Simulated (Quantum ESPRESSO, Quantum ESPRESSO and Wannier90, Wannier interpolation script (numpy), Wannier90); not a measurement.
# Ta: Hall response along the path from bcc to fcc

Aim: follow the Hall response of Ta as the cell is stretched from bcc to fcc at fixed volume.

Main program and level: Quantum ESPRESSO and Wannier90; PBE, plane waves, spinors with spin–orbit coupling; Wannier interpolation.

Most raw output is cut from this account.

## (1) Set-up

The structure is cubic, space group Im-3m (No. 229). The conventional cell has a = 3.302 Å, b = 3.302 Å, c = 3.302 Å, α = 90.00°, β = 90.00°, γ = 90.00°. Nearest to Ta lie 8 Ta at 2.86 Å. body-centred tetragonal cell at the summed volumes of the elements.

Body-centred tetragonal cell at the summed volumes of the elements.

 

## (2) SCF on spinors, Quantum ESPRESSO

Without spin–orbit coupling the spin Hall conductivity of a non-magnetic crystal vanishes, so the run uses two-component states. It also sets the energy scale for the windows of the Wannier step.

The input, scf.in:

```
&control
  calculation = 'scf', prefix = 'w', outdir = './tmp', pseudo_dir = './pseudo'
/
&system
  ibrav = 0, nat = 1, ntyp = 1
  ecutwfc = 49
  occupations = 'smearing', smearing = 'fd', degauss = 0.003675
  nbnd = 29
  noncolin = .true., lspinorb = .true.
/
&electrons
  conv_thr = 1e-09, mixing_beta = 0.4, mixing_mode = 'plain', electron_maxstep = 100
/
CELL_PARAMETERS angstrom
 -1.65096362 1.65096362 1.65096362
 1.65096362 -1.65096362 1.65096362
 1.65096362 1.65096362 -1.65096362
ATOMIC_SPECIES
 Ta 1.0 Ta.upf
ATOMIC_POSITIONS crystal
 Ta 0.00000000 0.00000000 0.00000000
K_POINTS automatic
 9 9 9 0 0 0
```

The run is started by

```console
> OMP_NUM_THREADS=1 mpirun -n 4 pw.x -nk 4 -in scf.in > scf.out
```

Wall time 4.9 s (4 MPI ranks of Arm Neoverse V2, shared host); 19 s of CPU time.

Read from the output:

| Quantity | Value |
| --- | --- |
| Fermi energy | 18.50 eV |

The run, held to time reversal, converged; its Fermi energy lies at 18.50 eV on this program's zero.

## (3) States on the Wannier mesh

This interface needs every point of a uniform mesh, without symmetry, and many empty states for the outer window.

The input, nscf.in:

```
&control
  calculation = 'nscf', prefix = 'w', outdir = './tmp', pseudo_dir = './pseudo', verbosity = 'low'
/
&system
  ibrav = 0, nat = 1, ntyp = 1
  ecutwfc = 49
  occupations = 'smearing', smearing = 'fd', degauss = 0.003675
  nbnd = 46
  noncolin = .true., lspinorb = .true.
  nosym = .true., noinv = .true.
/
&electrons
  conv_thr = 1e-09, mixing_beta = 0.4, mixing_mode = 'plain', electron_maxstep = 100, diago_full_acc = .true.
/
CELL_PARAMETERS angstrom
 -1.65096362 1.65096362 1.65096362
 1.65096362 -1.65096362 1.65096362
 1.65096362 1.65096362 -1.65096362
ATOMIC_SPECIES
 Ta 1.0 Ta.upf
ATOMIC_POSITIONS crystal
 Ta 0.00000000 0.00000000 0.00000000
K_POINTS crystal
216
 0.0000000000 0.0000000000 0.0000000000 0.00462963
 0.0000000000 0.0000000000 0.1666666667 0.00462963
 0.0000000000 0.0000000000 0.3333333333 0.00462963
 ... (the rest of the uniform mesh)
```

The run is started by

```console
> OMP_NUM_THREADS=1 mpirun -n 4 pw.x -nk 4 -in nscf.in > nscf.out
```

Run time: 36 s. Hardware: 4 MPI ranks; 2.4 min of CPU time.

## (4) Overlaps, projections and spin matrices

Overlaps between neighbouring points give spreads and the position operator; the spin matrices serve the spin current.

The input, pw2wan.in:

```
&inputpp
  outdir = './tmp', prefix = 'w', seedname = 'w'
  write_mmn = .true., write_amn = .true., write_spn = .true., spn_formatted = .true.
/
```

The run is started by

```console
> OMP_NUM_THREADS=1 mpirun -n 4 pw2wannier90.x -in pw2wan.in > pw2wannier90.out
```

Elapsed: 15 s, on 4 MPI ranks; 60 s of CPU time.

## (5) Wannier90

The subspace is chosen for smoothness across the zone with the frozen states kept; with no localisation steps the functions are the projections of the trial orbitals on that subspace.

The input, w.win:

```
num_wann = 18
num_bands = 38
exclude_bands = 1-8
dis_win_max = 58.68
dis_froz_max = 21.5
dis_num_iter = 100
dis_conv_tol = 1e-7
dis_mix_ratio = 0.8
num_iter = 0
conv_tol = 1e-6
conv_window = 4
num_print_cycles = 50
guiding_centres = true
spinors = true
spn_formatted = true
write_u_matrices = true
begin projections
f=0.000000,0.000000,0.000000:s;p;d
end projections
begin unit_cell_cart
ang
 -1.65096362 1.65096362 1.65096362
 1.65096362 -1.65096362 1.65096362
 1.65096362 1.65096362 -1.65096362
end unit_cell_cart
begin atoms_frac
Ta 0.00000000 0.00000000 0.00000000
end atoms_frac
mp_grid = 6 6 6
begin kpoints
 0.0000000000 0.0000000000 0.0000000000
 0.0000000000 0.0000000000 0.1666666667
 0.0000000000 0.0000000000 0.3333333333
 ... (the rest of the uniform mesh)
end kpoints
```

The run is started by

```console
> OMP_NUM_THREADS=1 mpirun -n 4 wannier90.x w > wannier90.out
```

Read from the output:

```yaml
gauge_invariant_spread: 17.96 Å²
diagonal_spread: 0.003709 Å²
off_diagonal_spread: 12.87 Å²
total_spread: 30.83 Å²
```

Interpolated by postw90 (geninterp) along a path through the zone, the model misses the run's bands near the Fermi energy by 18 meV r.m.s. (59 meV at most).

## (6) Berry-phase sums

Now the model is summed over the zone. Several meshes show the convergence; the finer ones use the symmetry of the state to skip equivalent points.

A script takes Wannier90's subspace and gauge as they are, with no iterations of its own, and reads the exact spin matrices. Pairs of states closer than 0.02 eV are damped in the spin and orbital sums (the key broadening serves the optics alone). Meshes are rounded to multiples of the Wannier mesh, and the results are averaged over the point group, which imposes its zeros and equalities. 

The input, berry.in:

```
seed = w
model = wannier90
reduce_mesh = true
fermi_energy = 18.50045
temperature = 300
threads = 4
electrons = 5
meshes = 42 42 42  90 90 90  132 132 132
outer_window = 10.37 58.68
frozen_window = 10.37 21.5
broadening = 0.2
```

The run is started by

```console
> python berry.py berry.in
```

Elapsed: 25 s, on 4 threads; peak memory 0.34 GiB.

Counting electrons on the dense mesh moves the Fermi energy by -67 meV from the typed one; the mesh and smearing of the self-consistent run and the miss of the model all enter. All sums of the script use the moved value.

The model follows the run's bands within 1.5 eV of the Fermi energy to 18 meV r.m.s. and 59 meV at worst, inside the 50 and 400 meV that were set as limits.

On the meshes from coarse to fine the spin Hall component z:xy at 300 K reads -120, -119 and -120 (hbar/e) S/cm. The last step changes it by under 1 %, so at the Fermi energy the sum has settled for this model.

T = 300 K, mesh [132, 132, 132]. Table of spin Hall conductivity, z:xy = x:yz = y:zx by shift of the Fermi energy, zero at the neutral filling:

| shift of the Fermi energy (eV) | spin Hall conductivity, z:xy = x:yz = y:zx ((hbar/e) S/cm) |
| --- | --- |
| -1.50 | 563 |
| -1.40 | 511 |
| -1.35 | 418 |
| -1.25 | 158 |
| -1.20 | 40.1 |
| -1.10 | -163 |
| -1.00 | -255 |
| -0.95 | -270 |
| -0.85 | -284 |
| -0.75 | -313 |
| -0.70 | -334 |
| -0.60 | -421 |
| -0.55 | -463 |
| -0.45 | -415 |
| -0.35 | -228 |
| -0.30 | -163 |
| -0.20 | -107 |
| -0.10 | -103 |
| -0.05 | -109 |
| 0.00 | -120 |
| 0.05 | -133 |
| 0.10 | -151 |
| 0.20 | -198 |
| 0.30 | -266 |
| 0.35 | -309 |
| 0.45 | -420 |
| 0.55 | -578 |
| 0.60 | -678 |
| 0.70 | -850 |
| 0.75 | -894 |
| 0.85 | -967 |
| 0.95 | -1034 |
| 1.00 | -1062 |
| 1.10 | -1074 |
| 1.20 | -1034 |
| 1.25 | -1013 |
| 1.35 | -978 |
| 1.40 | -964 |
| 1.50 | -938 |

## (7) SCF on spinors, Quantum ESPRESSO

The next member (c/a = 1.059) is run with the same steps, on meshes that follow the cell.

The cell differs from the one that the last finished run ended in (α 109.5 → 111.1°, β 109.5 → 111.1°, γ 109.5 → 106.3°; other edges change by under 0.2 %).

scf.in: that of step 2 with these lines changed.

```diff
@@ -14,5 +14,5 @@
 CELL_PARAMETERS angstrom
- -1.65096362 1.65096362 1.65096362
- 1.65096362 -1.65096362 1.65096362
- 1.65096362 1.65096362 -1.65096362
+ -1.61962754 1.61962754 1.71546636
+ 1.61962754 -1.61962754 1.71546636
+ 1.61962754 1.61962754 -1.71546636
 ATOMIC_SPECIES
```

The run is started by

```console
> OMP_NUM_THREADS=1 mpirun -n 4 pw.x -nk 4 -in scf.in > scf.out
```

The job ended after 8.5 s (4 MPI ranks).

Numbers from this step:

```
Fermi energy : 18.48 eV
```

The run, held to time reversal, converged; its Fermi energy lies at 18.48 eV on this program's zero.

## (8) Wannier90

Wannier90 is run for this member, with no localisation steps.

w.win: that of step 5 with these lines changed.

```diff
@@ -3,4 +3,4 @@
 exclude_bands = 1-8
-dis_win_max = 58.68
-dis_froz_max = 21.5
+dis_win_max = 58.55
+dis_froz_max = 21.48
 dis_num_iter = 100
@@ -21,5 +21,5 @@
 ang
- -1.65096362 1.65096362 1.65096362
- 1.65096362 -1.65096362 1.65096362
- 1.65096362 1.65096362 -1.65096362
+ -1.61962754 1.61962754 1.71546636
+ 1.61962754 -1.61962754 1.71546636
+ 1.61962754 1.61962754 -1.71546636
 end unit_cell_cart
```

The run is started by

```console
> OMP_NUM_THREADS=1 mpirun -n 4 wannier90.x w > wannier90.out
```

Wannier90's subspace iteration was stopped at its cap, which is common practice; the check of the interpolation is the first test of the model.

This step gave:

```yaml
gauge_invariant_spread: 17.91 Å²
diagonal_spread: 0.002645 Å²
off_diagonal_spread: 12.88 Å²
total_spread: 30.79 Å²
```

Interpolated by postw90 (geninterp) along a path through the zone, the model misses the run's bands near the Fermi energy by 13 meV r.m.s. (39 meV at most).

## (9) Sums over the zone

The same sums are made on Wannier90's model.

The input, berry.in:

```
seed = w
model = wannier90
reduce_mesh = true
fermi_energy = 18.48030
temperature = 300
threads = 4
electrons = 5
meshes = 36 36 36  72 72 72  108 108 108
outer_window = 10.37 58.55
frozen_window = 10.37 21.48
broadening = 0.2
```

The run is started by

```console
> python berry.py berry.in
```

Wall time 27 s (4 threads); peak memory 0.34 GiB; 1.7 min of CPU time.

Counting electrons on the dense mesh moves the Fermi energy by -34 meV from the typed one; the mesh and smearing of the self-consistent run and the miss of the model all enter. All sums of the script use the moved value.

The model follows the run's bands within 1.5 eV of the Fermi energy to 13 meV r.m.s. and 39 meV at worst, inside the 50 and 400 meV that were set as limits.

On the meshes from coarse to fine the spin Hall component z:xy at 300 K reads -166, -165 and -166 (hbar/e) S/cm. The last step changes it by under 1 %, so at the Fermi energy the sum has settled for this model.

## (10) The other members

The remaining members follow the same steps, on meshes that follow the cell. Their meshes and the values on the three meshes of the zone sum are listed; a run whose values don't stand shows the reason.

| run | SCF mesh | Wannier mesh | finest sum | spin Hall value on the three meshes |
| --- | --- | --- | --- | --- |
| c/a = 1.118 | 9×9×9 | 6×6×6 | 108×108×108 | -307, -302, -303 |
| c/a = 1.178 | 9×9×9 | 6×6×6 | 108×108×108 | -420, -420, -420 |
| c/a = 1.237 | 10×10×10 | 6×6×6 | 108×108×108 | -571, -571, -571 |
| c/a = 1.296 | 10×10×10 | 6×6×6 | 108×108×108 | -760, -765, -763 |
| c/a = 1.355 | 10×10×10 | 6×6×6 | 108×108×108 | -620, -620, -620 |
| c/a = 1.414 | 9×9×9 | 6×6×6 | 132×132×132 | -577, -577, -577 |

## (11) The runs together

| run | spin Hall conductivity ((hbar/e) S/cm) | miss along the path near the Fermi energy, r.m.s. (eV) |
| --- | --- | --- |
| c/a = 1.000 | -120 | 0.0177 |
| c/a = 1.059 | -166 | 0.013 |
| c/a = 1.118 | -303 | 0.0288 |
| c/a = 1.178 | -420 | 0.0233 |
| c/a = 1.237 | -571 | 0.023 |
| c/a = 1.296 | -763 | 0.0178 |
| c/a = 1.355 | -620 | 0.0234 |
| c/a = 1.414 | -577 | 0.0215 |

The runs together, line z:xy. Table of spin Hall conductivity, z:xy by shift of the Fermi energy, zero at the neutral filling; values in (hbar/e) S/cm:

| shift of the Fermi energy (eV) | c/a = 1.000 | c/a = 1.059 | c/a = 1.118 | c/a = 1.178 | c/a = 1.237 | c/a = 1.296 |
| --- | --- | --- | --- | --- | --- | --- |
| -1.50 | 563 | 541 | 418 | 324 | 311 | 257 |
| -1.40 | 511 | 478 | 393 | 318 | 270 | 206 |
| -1.25 | 158 | 156 | 157 | 155 | 144 | 129 |
| -1.15 | -71.5 | -56.9 | 38.3 | 70.1 | 94.9 | 99.1 |
| -1.00 | -255 | -190 | -57.3 | 24.9 | 87.2 | 57.4 |
| -0.90 | -276 | -216 | -76.3 | 46.3 | 85.9 | 26 |
| -0.80 | -296 | -206 | -43.7 | 69 | 73.6 | -13.4 |
| -0.65 | -368 | -154 | -20.7 | 55.5 | 32.3 | -53.1 |
| -0.55 | -463 | -198 | -79.1 | 14.6 | -10.1 | -92.5 |
| -0.40 | -320 | -365 | -358 | -118 | -120 | -168 |
| -0.30 | -163 | -249 | -506 | -318 | -221 | -240 |
| -0.20 | -107 | -104 | -388 | -558 | -494 | -334 |
| -0.05 | -109 | -139 | -284 | -416 | -632 | -721 |
| 0.00 | -120 | -166 | -303 | -420 | -571 | -763 |
| 0.05 | -133 | -193 | -335 | -457 | -571 | -735 |
| 0.20 | -198 | -276 | -539 | -677 | -732 | -807 |
| 0.30 | -266 | -351 | -712 | -794 | -848 | -974 |
| 0.40 | -360 | -497 | -780 | -849 | -902 | -1051 |
| 0.55 | -578 | -665 | -698 | -732 | -895 | -1036 |
| 0.65 | -780 | -684 | -668 | -756 | -991 | -1144 |
| 0.80 | -931 | -764 | -782 | -947 | -1159 | -1262 |
| 0.90 | -1001 | -866 | -899 | -1080 | -1230 | -1233 |
| 1.00 | -1062 | -947 | -1010 | -1170 | -1239 | -1156 |
| 1.15 | -1055 | -1006 | -1102 | -1202 | -1110 | -1013 |
| 1.25 | -1013 | -994 | -1109 | -1158 | -1008 | -908 |
| 1.40 | -964 | -967 | -1068 | -997 | -858 | -752 |
| 1.50 | -938 | -946 | -1002 | -885 | -768 | -655 |

## (12) Outcome

| Item | Value |
| --- | --- |
| spin Hall conductivity z:xy, c/a = 1.000 | -120 (hbar/e) S/cm |
| spin Hall conductivity z:xy, c/a = 1.059 | -166 (hbar/e) S/cm |
| spin Hall conductivity z:xy, c/a = 1.118 | -303 (hbar/e) S/cm |
| spin Hall conductivity z:xy, c/a = 1.178 | -420 (hbar/e) S/cm |
| spin Hall conductivity z:xy, c/a = 1.237 | -571 (hbar/e) S/cm |
| spin Hall conductivity z:xy, c/a = 1.296 | -763 (hbar/e) S/cm |
| spin Hall conductivity z:xy, c/a = 1.355 | -620 (hbar/e) S/cm |
| spin Hall conductivity z:xy, c/a = 1.414 | -577 (hbar/e) S/cm |

In words: Along the series the spin Hall conductivity reads -120, -166, -303, -420, -571, -763, -620 and -577 (hbar/e) S/cm ; its largest size is found for c/a = 1.296. The cells are built from the volumes of the elements and weren't relaxed. Only the intrinsic part is computed; wherever there are carriers, scattering adds side-jump and skew parts of either sign. The atoms were not relaxed.

[Logs and program files are shortened in this print: banners, set-up blocks, solver, clock and traceback lines can be left out without a mark of their own.]

[Logs are printed without paths, hosts, clocks, repeated set-up lines and the standing remarks that a program may print on its own settings, such as how far it seeks lower states.]

[Hosts, paths, dates, database ids (printed as entryN), source tags and the programs' standing remarks are cut or masked in the printed files.]

[Where a cell is said to come from a database of computed structures, the database is the Materials Project.]

[Lattice constants of own cells that a recipe calls measured were typed without a cited source.]

[This study's Quantum ESPRESSO runs used version 7.5.]
